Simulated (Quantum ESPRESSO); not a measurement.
Records of electronic-structure calculations.

```
! title: Si3Ge (Pm-3m): zone-centre phonons
! method: DFT LDA, scalar-relativistic, plane waves, PseudoDojo norm-conserving pseudopotentials
! program: Quantum ESPRESSO 7.5
! settings of one run: cutoff 70 Ry, 8×8×8 k-mesh, Marzari-Vanderbilt occupations, smearing width 0.02 Ry, response threshold 1.00e-18, q point (0, 0, 0)
! notes: The structure was built from a prototype and need not be the compound’s stable phase. These are harmonic frequencies at zero temperature: anharmonic shifts and linewidths and thermal expansion are left out. In a metal the frequencies hang on the k mesh and the smearing, most of all near Kohn anomalies. The relaxation ran at 70 Ry, under the 78 Ry recommended for these files; the stress of so short a basis can leave the cell about one per cent too small.
! space group after relaxation: Pm-3m
! volume per atom: 15.1 Å³
! highest optical zone-centre mode (no LO-TO term): 167.6 cm⁻¹
! lowest optical zone-centre mode: -134.5 cm⁻¹
! imaginary optical modes at the zone centre (no q mesh in this session): yes
CELL_PARAMETERS angstrom
3.92293 0.00000 0.00000
0.00000 3.92293 0.00000
0.00000 0.00000 3.92293
ATOMIC_POSITIONS crystal
Ge 0.00000 0.00000 0.00000
Si 0.00000 0.50000 0.50000
Si 0.50000 0.00000 0.50000
Si 0.50000 0.50000 0.00000
```

Wall times in the study that this comes from, which may hold more runs than are used here (LDA, Si3Ge, 4 atoms, cutoff 70 Ry), on shared hosts:

| program | run | k-mesh | hardware | runs | wall time |
| --- | --- | --- | --- | --- | --- |
| Quantum ESPRESSO's pw.x | SCF | 4×4×4 | 4 MPI ranks of Arm Neoverse V2 | 1 | 3.2 s |
| Quantum ESPRESSO's pw.x | cell relaxation | 8×8×8 | 4 MPI ranks of Arm Neoverse V2 | 2 | 34 to 40 s each |
| Quantum ESPRESSO's pw.x | SCF | 8×8×8 | 4 MPI ranks of Arm Neoverse V2 | 1 | 9.8 s |
| Quantum ESPRESSO's ph.x | phonons by linear response | 8×8×8 | 4 MPI ranks of Arm Neoverse V2 | 1 | 4.9 min |
| Quantum ESPRESSO's dynmat.x | zone-centre modes, IR and Raman | 8×8×8 | 1 thread of Arm Neoverse V2 | 2 | 0.52 to 0.53 s each |
| Quantum ESPRESSO's dynmat.x | zone-centre modes, IR and Raman (altered settings) | 8×8×8 | 1 thread of Arm Neoverse V2 | 1 | 0.51 s |

Each time is that of one step. Some steps read the files of earlier runs, which need not all be listed here.

[Host names and launcher messages were left out of these logs when they were recorded.]

[Logs are printed without paths, hosts, clocks, repeated set-up lines and the standing remarks that a program may print on its own settings, such as how far it seeks lower states.]

[Hosts, paths, dates, database ids (printed as entryN), source tags and the programs' standing remarks are cut or masked in the printed files.]
